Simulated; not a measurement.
# OH on Fe(110): change of the work function, part 3 of 3

Aim: the work function of Fe(110) at several coverages of OH (top site), and the dipole that each adsorbate carries.

Plane-wave DFT, LDA, built-in PAW.

So far, work function, upper face (eV): step 2 (the clean slab) 5.03; step 5 (adsorbate added, k-mesh 13×13×1, coverage 1 ML) 2.21; step 7 (the slab at 0.25 ML, atoms frozen) 3.50; step 8 (the substrate of the 0.25 ML cell alone) 5.01; step 9 (the adsorbate layer of the 0.25 ML cell alone) 6.12.

## Step 11: A changed input: basis.ecutrho_ratio = 12 and basis.ecutwfc = "29.4 Ry"

This step: plane-wave DFT, LDA, built-in PAW.

System of this step: OH/Fe(110). The cell holds 6 atoms: 4 Fe, 1 O and 1 H. Its edges and angles: a = 2.485 Å, b = 2.485 Å, c = 26.695 Å, α = 90.0°, β = 90.0°, γ = 70.5°. Vacuum lies along c.

A run with a changed input: it repeats the earlier run at 1 ML with basis.ecutrho_ratio to 12 and basis.ecutwfc to 29.4 Ry.

File input.yaml:

```yaml
crystal:
  lattice:
    - [2.029396462, -1.435, 0.0]
    - [2.029396462, 1.435, 0.0]
    - [0.0, 0.0, 26.69471244]
  atoms:
    - { symbol: Fe, position: [0.0, 0.0, 0.3371454186], spin: 2.56 }
    - { symbol: Fe, position: [0.5, 0.5, 0.4131678319], spin: 2.18 }
    - { symbol: Fe, position: [0.0, 0.0, 0.4835048668], spin: 2.03 }
    - { symbol: Fe, position: [0.5, 0.5, 0.5519711993], spin: 2.34 }
    - { symbol: O, position: [0.5, 0.5, 0.6261431914] }
    - { symbol: H, position: [0.5, 0.5, 0.6628545814] }
magnetization:
  spin_polarized: true
kpoints:
  mp_grid: { grid: [13, 13, 1] }
hamiltonian:
  xc: lda
scf:
  occupations: { method: fermi_dirac, width: 0.1 }
  convergence: { dr2_threshold: 1.0e-08 }
efield:
  axis: 3
  dipole_correction: true
  ramp_position: 0.97
  ramp_width: 0.06
relax:
  f_tol: 0.02
  max_steps: 60
  constraints: [{ sites: [0, 1] }]
output:
  bader: true
  write_potential: true
  write_density: true
  volumetric_format: npy
basis:
  ecutrho_ratio: 12
  ecutwfc: "29.4 Ry"
```

Command:

```
> dft run input.yaml --threads 4 --pin off --max-ram 12288MiB --backend cpu --events-out ev --progress --plain --runs-dir out
```

Wall time 3.6 min (4 threads of Arm Neoverse V1, shared host); peak memory 1 GiB.

Relaxation path:

```tsv
step	energy less that of the first step (eV)	largest force component (eV/Å)
1	0.0000	2.6395
2	-0.2903	2.4644
3	-0.4263	2.7522
4	-0.4971	1.7924
5	-0.5407	0.1282
6	-0.5412	0.0095
```

Forces are held to the 4 operations that the run works with; a distortion that breaks them can't arise in this run.

The atoms that moved most (Å):

```tsv
atom	dx	dy	dz	length
H6	0.000	0.000	-0.271	0.271
O5	0.000	0.000	-0.256	0.256
Fe4	0.000	0.000	0.025	0.025
Fe3	0.000	0.000	-0.007	0.007
```

The relaxed structure:

```
Fe O H
1.0
     2.02940   -1.43500    0.00000
     2.02940    1.43500    0.00000
     0.00000    0.00000   26.69471
Fe O H
4 1 1
Direct
  0.00000 0.00000 0.33715
  0.50000 0.50000 0.41317
  0.00000 0.00000 0.48323
  0.50000 0.50000 0.55291
  0.50000 0.50000 0.61655
  0.50000 0.50000 0.65271
```

Numbers from this step:

- energy at zero smearing: -18247.2353 eV
- total moment: 9.057 μB
- site moments: 2.570, 2.202, 1.942, 1.789, 0.05932, 0.002452 μB
- work function, upper face: 2.213 eV
- work function, lower face: 5.051 eV
- dipole along the normal: 0.09135 e·Å
- step between the vacuum levels: -2.838 eV

Site moment by atom:

```tsv
atom	site moment (μB)
Fe1	2.57
Fe2	2.20
Fe3	1.94
Fe4	1.79
O5	0.06
H6	0.00
```

```tsv
quantity	this run	earlier run	difference
work function, upper face (eV)	2.213	2.213	-3.3e-4
work function, lower face (eV)	5.051	5.050	9.2e-4
dipole along the normal (e·Å)	0.09135	0.09132	4.0e-5
total moment (μB)	9.057	9.056	7.7e-4
```

Nothing in the table moves by 0.01 in its unit (for the dipole 0.5 % and 5e-5 e·Å). The run took 93 SCF cycles against 95.

## Step 12: A changed input: scf.convergence.dr2_threshold = 1e-09

System of this step: Fe(110). The cell holds 4 atoms: 4 Fe. Cell: a = 2.485 Å, b = 2.485 Å, c = 24.088 Å, α = 90.0°, β = 90.0°, γ = 70.5°. Vacuum lies along c.

Another changed input: it repeats the earlier run at 0 ML with scf.convergence.dr2_threshold from 1e-08 to 1e-09.

input.yaml, the sections that differ from step 11:

```yaml
crystal:
  lattice:
    - [2.029396462, -1.435, 0.0]
    - [2.029396462, 1.435, 0.0]
    - [0.0, 0.0, 24.088189386]
  atoms:
    - { symbol: Fe, position: [0.0, 0.0, 0.3736270857], spin: 2.5 }
    - { symbol: Fe, position: [0.5, 0.5, 0.4578756952], spin: 2.5 }
    - { symbol: Fe, position: [0.0, 0.0, 0.5421243048], spin: 2.5 }
    - { symbol: Fe, position: [0.5, 0.5, 0.6263729143], spin: 2.5 }
scf:
  occupations: { method: fermi_dirac, width: 0.1 }
  convergence: { dr2_threshold: 1.0e-09 }
output:
  write_potential: true
  write_density: true
  volumetric_format: npy
# magnetization, kpoints, hamiltonian, efield, relax: as in step 11
# basis: removed
```

It took 1.8 min on 4 threads; peak memory 0.73 GiB.

The steps of the relaxation:

```tsv
step	energy less that of the first step (eV)	largest force component (eV/Å)
1	0.0000	0.9123
2	-0.1139	0.5711
3	-0.1652	0.0416
4	-0.1654	0.0027
```

The run keeps the 4 symmetry operations that it works with, so distortions that break them were not tested.

The atoms that moved most (Å):

```tsv
atom	dx	dy	dz	length
Fe4	0.000	0.000	-0.353	0.353
Fe3	0.000	0.000	-0.152	0.152
```

The relaxed structure:

```xyz
4
Lattice="2.0294 -1.4350 0.0000 2.0294 1.4350 0.0000 0.0000 0.0000 24.0882" Properties=species:S:1:pos:R:3
Fe    0.0000    0.0000    9.0000
Fe    2.0294    0.0000   11.0294
Fe    0.0000    0.0000   12.9070
Fe    2.0294    0.0000   14.7347
```

This step gave:

```yaml
energy_at_zero_smearing: -17677.2259 eV
total_moment: 9.284 μB
site_moments: 2.565, 2.176, 2.030, 2.340 μB
work_function_upper_face: 5.031 eV
work_function_lower_face: 5.086 eV
dipole_along_the_normal: 0.001761 e·Å
step_between_the_vacuum_levels: -0.05469 eV
```

```tsv
quantity	this run	earlier run	difference
work function, upper face (eV)	5.031	5.032	-3.4e-4
work function, lower face (eV)	5.086	5.086	3.7e-4
dipole along the normal (e·Å)	0.001761	0.001738	2.3e-5
total moment (μB)	9.284	9.284	-1.6e-5
```

Nothing in the table moves by 0.01 in its unit (for the dipole 0.5 % and 5e-5 e·Å). The run took 61 SCF cycles against 55.

First to last step the energy falls by 0.165 eV; the largest move, 0.35 Å, is that of Fe4. Judged within 0.08 Å, the space group went from Cmme to Cmm2.

## Step 13: Results

| Quantity | Value |
| --- | --- |
| work function of the clean face | 5.03 eV |
| work function at 0.25 ML | 3.50 eV |
| work function at 0.5 ML | 2.76 eV |
| work function at 1 ML | 2.21 eV |
| dipole per adsorbate at 0.25 ML, positive end outwards | 0.93 D |
| step of the potential from the moved charge at 0.25 ML, upper less lower side, atoms held | 0.920 eV |

In words: OH lowers the work function of Fe(110) at the lowest coverage, by 1.53 eV: the adsorbate layer has its positive end outwards. The dipole per adsorbate falls from 0.93 to 0.43 D as the layer fills. Neighbouring dipoles depolarise each other, and heights and bonding change with coverage too. The slab has 4 layers, at the tabulated experimental lattice constant, one starting site was run, and quantum-size effects of a slab this thin can reach one or two tenths of an eV. The magnetic order is the one reached from the typed start; other orders were not compared.

[Logs are printed without paths, hosts, clocks, repeated set-up lines and the standing remarks that a program may print on its own settings, such as how far it seeks lower states.]

[Hosts, paths, dates, database ids (printed as entryN), source tags and the programs' standing remarks are cut or masked in the printed files.]

[Maps of the electrostatic potential energy from the program leave out the sawtooth potential of an applied field or a dipole correction, so their vacuum need not be flat; planar profiles and work functions include it.]
